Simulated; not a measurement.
Consider IrO2 (1T sheet).

The cell holds 3 atoms: 1 Ir and 2 O. Its edges and angles: a = 3.148 Å, b = 3.148 Å, c = 28.793 Å, α = 90.0°, β = 90.0°, γ = 120.0°. Vacuum lies along c.

```
Ir O
1.0
     0.00000    2.22593    2.22593
     2.22593   -2.22593    0.00000
    16.62358   16.62358  -16.62358
Ir O
1 2
Direct
  0.00000 0.00000 0.32120
  0.33333 0.66667 0.35213
  0.66667 0.33333 0.29026
```

The structure was relaxed with PBE. The structure was generated from a model, not taken from a measurement. The runs that relaxed it are not among those shown. The program's search for lower electronic states was switched off, so nothing shows that the state found is the lowest. Spin-orbit coupling is left out unless a run names it. PAW set soft_2, made with PBE.

A constrained-RPA run (non-magnetic PBE; Ir t2g, bands v3 to v1, 6×6×1 mesh, medium accuracy) builds 3 functions on bands 2.5 eV wide, with 5.0 electrons in the window. The bare on-site interaction is 11.6 eV and the bare J 0.42 eV.

What U and J survive the screening?

On the Ir t2g shell, U = 3.77 eV (32 % of the bare value), U′ = 3.12 eV, J = 0.29 eV.

The parent state is non-magnetic and the interaction static (zero frequency); U depends on the window and the orbitals, so it belongs to this model alone. Spin-orbit coupling, which is strong for atoms this heavy, is left out.

Measured cost: 57 s on 4 threads of Arm Neoverse V1, shared host (SCF and constrained RPA, PBE, IrO2, 3 atoms, k-mesh 12×12×1, cutoff 420 eV, screening k-mesh 6×6×1).

[Paths, hosts, dates, memory and timing lines, banners, echoed tables and standing remarks are left out of the program output.]

[Logs are printed without paths, hosts, clocks, repeated set-up lines and the standing remarks that a program may print on its own settings, such as how far it seeks lower states.]

[Runs of the session that timed out or met a known fault of the program may be left out.]

[Hosts, paths, dates, database ids (printed as entryN), source tags and the programs' standing remarks are cut or masked in the printed files.]
